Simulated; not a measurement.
# SiC/HfB2: a contact from a semiconductor to a metal, part 3 of 5

Is SiC/HfB2 a contact for electrons or for holes? The semiconductor is SiC zinc blende(111), undoped, with its far face capped by hydrogen, and the metal is HfB2 AlB2(0001), in direct contact. After relaxation the nearest pair at the metal is B–Si at 2.68 Å, at a slant, too long for a bond. The common net has a side of 3.097 Å, which strains the semiconductor by +0.0 % and the metal by -1.7 %, against typed lattice constants near PBE's. The first steps treat the bulk crystals alone.

PBE DFT, plane waves, PAW files (the session's first sound run).

So far. Step 4 (Relaxing the interfaces): The largest force component on a free atom ends at 0.0031 eV/Å. At one or more of this run's solves the program warned of density in the dipole ramp over its bound, where dipole, forces and levels can be off.

### 5. The contact's transmission, atomic planes in the barrier 6, gap between the electrodes 9.7 Å

This step: PBE DFT, plane waves, PAW files; ballistic transmission by layer matching between semi-infinite leads.

System of this step: SiC/HfB2. The cell holds 39 atoms: 10 C, 10 Si, 12 B, 6 Hf and 1 H. Its edges and angles: a = 3.097 Å, b = 3.097 Å, c = 59.940 Å, α = 90.0°, β = 90.0°, γ = 120.0°. Regions: left electrode, 14 atoms (7 C and 7 Si); barrier, 6 atoms (3 C and 3 Si); right electrode, 18 atoms (12 B and 6 Hf). Vacuum lies along c.

The semiconductor is one lead and the metal the other. The lead's open channels mark its band edges against the Fermi level.

Contents of input.yaml:

```yaml
crystal:
  lattice:
    - [3.097, 0.0, 0.0]
    - [-1.5485, 2.6820806755, 0.0]
    - [0.0, 0.0, 59.9399830456]
  atoms:
    - { symbol: C, position: [0.66666667, 0.33333333, 0.1351351734] }
    - { symbol: Si, position: [0.0, 0.0, 0.1456808776] }
    - { symbol: C, position: [0.0, 0.0, 0.1773219125] }
    - { symbol: Si, position: [0.33333333, 0.66666667, 0.1878676168] }
    - { symbol: C, position: [0.33333333, 0.66666667, 0.2195086517] }
    - { symbol: Si, position: [0.66666667, 0.33333333, 0.230054356] }
    - { symbol: C, position: [0.66666667, 0.33333333, 0.2616953909] }
    - { symbol: Si, position: [0.0, 0.0, 0.2722410951] }
    - { symbol: C, position: [0.0, 0.0, 0.3038821301] }
    - { symbol: Si, position: [0.33333333, 0.66666667, 0.3144278343] }
    - { symbol: C, position: [0.33333333, 0.66666667, 0.3460688692] }
    - { symbol: Si, position: [0.66666667, 0.33333333, 0.3566145735] }
    - { symbol: C, position: [0.66666667, 0.33333333, 0.3882507052] }
    - { symbol: Si, position: [0.0, 0.0, 0.398796074] }
    - { symbol: C, position: [0.0, 0.0, 0.4304413819] }
    - { symbol: Si, position: [0.33333333, 0.66666667, 0.4409706839] }
    - { symbol: C, position: [0.33333333, 0.66666667, 0.4726331987] }
    - { symbol: Si, position: [0.66666667, 0.33333333, 0.4831516377] }
    - { symbol: C, position: [0.66666667, 0.33333333, 0.5149702205] }
    - { symbol: Si, position: [0.0, 0.0, 0.5265713175] }
    - { symbol: B, position: [0.33333333, 0.66666667, 0.5599285194] }
    - { symbol: B, position: [0.66666667, 0.33333333, 0.5612731001] }
    - { symbol: Hf, position: [0.0, 0.0, 0.5897449632] }
    - { symbol: B, position: [0.33333333, 0.66666667, 0.6192088058] }
    - { symbol: B, position: [0.66666667, 0.33333333, 0.6192088058] }
    - { symbol: Hf, position: [0.0, 0.0, 0.6485429959] }
    - { symbol: B, position: [0.33333333, 0.66666667, 0.677877186] }
    - { symbol: B, position: [0.66666667, 0.33333333, 0.677877186] }
    - { symbol: Hf, position: [0.0, 0.0, 0.7072113761] }
    - { symbol: B, position: [0.33333333, 0.66666667, 0.7365455662] }
    - { symbol: B, position: [0.66666667, 0.33333333, 0.7365455662] }
    - { symbol: Hf, position: [0.0, 0.0, 0.7658797564] }
    - { symbol: B, position: [0.33333333, 0.66666667, 0.7952139465] }
    - { symbol: B, position: [0.66666667, 0.33333333, 0.7952139465] }
    - { symbol: Hf, position: [0.0, 0.0, 0.8245481366] }
    - { symbol: B, position: [0.33333333, 0.66666667, 0.8538823267] }
    - { symbol: B, position: [0.66666667, 0.33333333, 0.8538823267] }
    - { symbol: Hf, position: [0.0, 0.0, 0.8832165169] }
    - { symbol: H, position: [0.66666667, 0.33333333, 0.1167834831] }
kpoints:
  mp_grid: { grid: [12, 12, 1] }
scf:
  occupations: { method: fermi_dirac, width: 0.1 }
  max_iter: 150
hamiltonian:
  xc: pbe
efield:
  axis: 3
  dipole_correction: true
output:
  transmission:
    kmesh: [18, 18]
    e_range: [-2.5, 2.5]
    de: 0.05
    leads: [[5, 7], [29, 32]]
  dos: { projected: true, e_range: [-6, 5], de: 0.05 }
  write_potential: true
  write_density: true
  volumetric_format: npy
  elf: true
```

Started as:

```bash
$ dft run input.yaml --threads 4 --pin off --max-ram 16384MiB --backend cpu --events-out ev --progress --plain --runs-dir out
```

Numbers of over 12 decimals in the logs are rounded to 6 here.

Output:

```text
[...]
Crystal: 39 atoms, lattice volume = 497.886 Å³
Basis set: ecut = 420 eV, 9681 PW (Γ)
Bands: 176, of which v1, the nominal top of the filled ones, is band 137 counted from 1 (136 counted from 0)
Symmetry: 6 space group operations
[...]
k-points: 19 of 144 (time reversal used)
[...]
SCF iter   1: F=—  HF=-105100.385927 eV  |F-HF|=—  |Δ(HF+E_count)|=         —  Δρ=4.82e-3  dr2=5.69e0  ethr=1.77e-3  p=-0.184 e·Å  D=-6.70e-2 V/Å  ΔV_dip=4.01 eV  dr2_dipole=1.35e1  V_vac-E_F(+/−)=5.51/1.54 eV  ⟨swp⟩=9.1  Hψ=18548  notcnv=0  defer=157
[...]
SCF iter  14: F=-105100.229654 eV  HF=-105100.229654 eV  |F-HF|=4.00e-8  |Δ(HF+E_count)|=   1.87e-8  Δρ=2.24e-6  dr2=7.07e-8  ethr=3.66e-11  p=-0.072 e·Å  D=-2.61e-2 V/Å  ΔV_dip=1.57 eV  dr2_dipole=1.27e-8  V_vac-E_F(+/−)=4.58/3.06 eV  ⟨swp⟩=18.5  Hψ=16211  notcnv=0
[...]
SCF 1 converged in 14 iterations: F = -105100.229654 eV  dr2 = 7.07e-8
[...]
transmission: 174 of 1739 steps passed
transmission: 350 of 1739 steps passed
[...]
transmission: 1739 of 1739 steps passed
WARN: The output density's exchange-correlation potential varies sharply where the density is thin. Do not read a vacuum level from v_tot or v_xc, or from such a field of the output density. On a cell that repeats whose density bears no net charge and no dipole along the vacuum's axis use v_es (v_loc + v_h of the components); under efield.dipole_correction with no amplitude use v_es + v_field, which holds any externa [...]
SCF converged after 14 iterations
Free energy (F): -105100.229654 eV
[...]
Internal energy: -105100.111718 eV  (E = F + TS)
E sigma→0 (E₀):  -105100.170686 eV
Entropy (-TS):   -0.117936 eV (-3.024 meV/atom)
Fermi energy:    10.915390 eV
Dipole field:    D = -0.026033 V/Å  (p = -0.071630 e·Å, saw-weighted, corrected)
Work function:   Φ+ = 4.5811 eV (in doubt: plateau slope 3.0e-1 eV/Å)   Φ− = 3.0671 eV
[...]
Vacuum region:   at the solve's end the planar-averaged density reaches 2.63e-3 e/Å³ inside the ramp window [0.9333, 0.0667] (bound 1e-5 e/Å³)
[...]
--- Band table (eV; the first three rows and the last of 19) ---
  k-point 0: bands = [... 133 lower, 10.6722, 11.2936, 11.6987, 11.6987, 12.0604, 12.0604, 12.0618, 12.2069, ... 35 higher]
  k-point 1: bands = [... 133 lower, 10.5719, 11.0954, 11.5530, 11.6082, 12.1236, 12.1826, 12.2321, 12.4309, ... 35 higher]
  k-point 2: bands = [... 133 lower, 10.2150, 10.3479, 10.7742, 10.8061, 12.0680, 12.3044, 12.5232, 12.7578, ... 35 higher]
  k-point 18: bands = [... 133 lower, 8.2552, 9.6864, 10.1431, 11.0946, 11.0946, 11.1303, 12.9986, 13.0328, ... 35 higher]
--- Transmission ---
  basis      : 73 plane waves across, 47 finite elements along
  points     : 37, standing for a mesh of 18 x 18
  energies   : 101 from -2.500000 to 2.500000 eV about the Fermi level, 0.050000 eV apart; the leads are filled to 0.000000 eV, and channels, transmission and decay are at 0.000000 eV
  crystal 0  : C1Si1, at the sites [5, 7], period 2.5287 Å, over 24.02 Å; its Hamiltonian steps by up to 6.7 meV
    offset         : up to 0.0000 Å between an atom of the period and one for which it stands
    channels       : 0.000000e0 a spin
    conductance    : none, the energies end too early or step too widely for 300 K: set another output.transmission.e_range or a lower de, or, where they end at an eighth of basis.ecutwfc, a higher one
    slowest decay  : 0.1241 /Å at (0.5000, 0.0000)
  crystal 1  : B2Hf1, at the sites [29, 32], period 3.5166 Å, over 18.76 Å; its Hamiltonian steps by up to 69.7 meV: too much for a lead, lay more layers or, if its atoms are ordered, name the step of that order
[...]
channels       : 2.438272e-1 a spin
[...]
slowest decay  : 0.0517 /Å at (0.1111, 0.0556)
  junction   : crystal 0 to crystal 1, 19.48 to 43.97 Å
    transmission   : 0.000000e0 a spin
[...]
```

The job ended after 4.1 min (4 threads of Arm Neoverse V2, shared host; peak memory 3.1 GiB; 16 min of CPU time).

This step gave:

| Item | Value |
| --- | --- |
| free energy | -105100.2297 eV |
| Fermi energy | 10.92 eV |
| level to which the leads are filled | 0 eV from the Fermi level |
| transmission at the Fermi level (a spin, zone mean) | 0 |
| channels of the lower lead | 0 |
| channels of the upper lead | 0.2438 |
| potential step in the lower lead | 6.7 meV |
| potential step in the upper lead | 69.7 meV |

One spin. The transmission, zone mean by energy, zero at the Fermi level:

energy (eV), transmission, zone mean and a bar:
```
   -2.400      0.224 #########################
   -2.350      0.226 #########################
   -2.200      0.220 ########################
   -2.100      0.271 ##############################
   -2.000      0.208 #######################
   -1.800      0.179 ####################
   -1.600      0.139 ###############
   -1.400      0.072 ########
   -1.200      0.014 ##
   -1.000      0.000 
   -0.800      0.000 
   -0.600      0.000 
   -0.400      0.000 
   -0.200      0.000 
    0.000      0.000 
    0.200      0.000 
    0.400      0.000 
    0.600      0.000 
    0.800      0.000 
    1.000      0.004 
    1.200      0.007 #
    1.400      0.017 ##
    1.600      0.030 ###
    1.800      0.061 #######
    2.000      0.123 ##############
    2.200      0.191 #####################
    2.400      0.170 ###################
```

One spin. Table of open channels, zone mean by energy, zero at the Fermi level:

| energy (eV) | lower lead | upper lead |
| --- | --- | --- |
| -2.400 | 1.32 | 0.769 |
| -2.200 | 1.05 | 0.806 |
| -2.000 | 0.75 | 0.806 |
| -1.800 | 0.583 | 0.731 |
| -1.600 | 0.435 | 0.806 |
| -1.400 | 0.269 | 0.713 |
| -1.200 | 0.0648 | 0.602 |
| -1.000 | 0 | 0.528 |
| -0.800 | 0 | 0.540 |
| -0.600 | 0 | 0.262 |
| -0.400 | 0 | 0.225 |
| -0.200 | 0 | 0.299 |
| 0.000 | 0 | 0.244 |
| 0.200 | 0 | 0.299 |
| 0.400 | 0.0278 | 0.522 |
| 0.600 | 0.0648 | 0.633 |
| 0.800 | 0.120 | 0.75 |
| 1.000 | 0.176 | 0.880 |
| 1.200 | 0.213 | 0.997 |
| 1.400 | 0.306 | 1.20 |
| 1.600 | 0.343 | 1.42 |
| 1.800 | 0.361 | 1.66 |
| 2.000 | 0.509 | 1.64 |
| 2.200 | 0.602 | 1.73 |
| 2.400 | 0.602 | 1.66 |

Projected DOS an atom over height of the atomic layer and energy from the Fermi level. Layers: H C Si C Si C Si C Si C Si C Si C Si C Si C Si C Si B2 Hf B2 Hf B2 Hf B2 Hf B2 Hf B2 Hf; projections on atoms miss part of the total, and the computed bands can run out at the top of the range; a column is the mean of 3 neighbouring layers, the last of those left over.

Values in states/eV, 22 rows by 11 columns, each cell a mean:
```
0.24 0.25 0.33 0.28 0.34 0.31 0.33 0.47 0.83 0.61 0.94
0.27 0.27 0.33 0.27 0.31 0.26 0.27 0.46 0.78 0.46 0.65
0.24 0.31 0.39 0.34 0.38 0.28 0.23 0.36 0.63 0.38 0.62
0.19 0.18 0.21 0.19 0.23 0.18 0.20 0.37 0.60 0.40 0.70
0.15 0.14 0.15 0.13 0.15 0.13 0.23 0.38 0.61 0.37 0.81
0.06 0.12 0.15 0.12 0.15 0.12 0.24 0.35 0.48 0.31 0.63
0.03 0.08 0.07 0.07 0.07 0.07 0.13 0.23 0.51 0.33 0.54
0.02 0.06 0.07 0.06 0.07 0.06 0.12 0.22 0.39 0.30 0.51
0.00 0.02 0.04 0.04 0.04 0.04 0.22 0.22 0.21 0.13 0.33
0.00 0.00 0.01 0.01 0.01 0.03 0.22 0.15 0.10 0.06 0.50
0.00 0.00 0.00 0.00 0.00 0.01 0.04 0.14 0.13 0.08 0.68
0.00 0.00 0.00 0.00 0.00 0.01 0.05 0.26 0.21 0.12 0.29
0.09 0.09 0.05 0.10 0.05 0.09 0.12 0.35 0.29 0.19 0.33
0.19 0.30 0.22 0.35 0.21 0.31 0.26 0.38 0.42 0.26 0.59
0.26 0.52 0.36 0.52 0.35 0.48 0.33 0.41 0.47 0.35 0.59
0.34 0.66 0.43 0.60 0.45 0.60 0.33 0.44 0.61 0.54 0.48
0.33 0.63 0.45 0.62 0.46 0.61 0.38 0.47 0.50 0.47 0.40
0.35 0.63 0.49 0.61 0.46 0.63 0.42 0.49 0.65 0.66 0.54
0.30 0.61 0.47 0.57 0.48 0.58 0.43 0.42 0.45 0.48 0.41
0.34 0.50 0.38 0.47 0.40 0.50 0.40 0.36 0.36 0.39 0.32
0.31 0.35 0.33 0.39 0.31 0.38 0.35 0.30 0.30 0.35 0.28
0.43 0.34 0.33 0.38 0.34 0.43 0.35 0.28 0.23 0.26 0.22
```
Columns: height of the atomic layer (Å) from 7.94 to 51.2 (not evenly spaced); rows upwards: energy from the Fermi level (eV) from -6 to 5.

Valence density in the ca plane at fractional y = 0.333, with atoms of C and Si and B and H within 0.2 Å of it. It is the smooth field of the valence electrons, not physical close to the nuclei.

Values in e/Å³, 5 rows by 16 columns, each cell a mean:
```
0.0 0.0 0.0 0.0 0.0 0.0 0.1 0.6 1.0 0.2 0.2 0.2 0.2 0.4 0.4 0.9
0.0 0.0 0.0 0.0 0.0 0.0 0.3 1.6 1.5 0.2 0.1 0.1 0.1 0.2 0.5 1.6
0.0 0.0 0.0 0.0 0.0 0.0 0.1 0.6 1.0 0.2 0.2 0.2 0.2 0.4 0.4 0.9
0.0 0.0 0.0 0.0 0.0 0.0 0.0 0.1 0.4 0.2 0.5 0.5 0.3 0.5 0.2 0.3
0.0 0.0 0.0 0.0 0.0 0.0 0.0 0.1 0.4 0.2 0.5 0.5 0.2 0.5 0.2 0.3
```
Columns run along c (16.0 Å, from fractional 0.00 to 0.27 of the cell), rows up along a (3.1 Å). Atoms in or near the plane, at fractional coordinates: C at (0.14, 0.67), Si at (0.23, 0.67), C at (0.26, 0.67), H at (0.12, 0.67).

Electrostatic potential energy in the ca plane at fractional y = 0.333, with atoms of C and Si and B and H within 0.2 Å of it. With pseudopotentials it is smooth inside the atoms' cores, unlike the true potential.

Ten even steps from '0' (-44 eV) to '9' (15 eV), each cell a mean:
```
99999999999999999999878899999999998755789878
99999999999999999867313899999999998400277314
99999999999999999514101799999999997200166001
99999999999999999877414899999999998410377425
99999999999999999999888899999889999866789888
99999999999999999999988789998778999888999988
99999999999999999999987788988778999999999987
99999999999999999999988889998888999888999988
```
Columns run along c (16.0 Å, from fractional 0.01 to 0.27 of the cell; values clipped at the 3rd and 97th percentile), rows up along a (3.1 Å). Atoms in or near the plane, at fractional coordinates: C at (0.14, 0.67), Si at (0.23, 0.67), C at (0.26, 0.67), H at (0.12, 0.67).

ELF in the ca plane at fractional y = 0.333, with atoms of C and Si and B and H within 0.2 Å of it. It is the smooth field of the valence electrons, not physical close to the nuclei.

Ten even steps from '0' (0.01) to '9' (0.91), each cell a mean:
```
31235531136874467898523678752112477764211367
30001110024322798567512542465334652366433564
30000000022133898126412410266446740057545662
30011110124432698668512553565334663466323565
31246642246874456898523678752112477763111257
33579963356875213566544567631231256652232136
35689973356774101244344555522342245541243135
33578863346885223677534577631221257752232146
```
Columns run along c (16.0 Å, from fractional 0.41 to 0.68 of the cell), rows up along a (3.1 Å). Atoms in or near the plane, at fractional coordinates: Si at (0.48, 0.67), C at (0.51, 0.67), B at (0.56, 0.67), B at (0.62, 0.67).

The semiconductor's channels close between -1.20 and +0.25 eV. In the worse lead the potential repeats within 70 meV, which the program flags as too much for a lead, so the metal lead, which has this step, is on the short side. At one or more of this run's solves the program warned of density in the dipole ramp over its bound, where dipole, forces and levels can be off.

(Part 3 of 5 ends here.)

[Logs are printed without paths, hosts, clocks, repeated set-up lines and the standing remarks that a program may print on its own settings, such as how far it seeks lower states.]

[Hosts, paths, dates, database ids (printed as entryN), source tags and the programs' standing remarks are cut or masked in the printed files.]
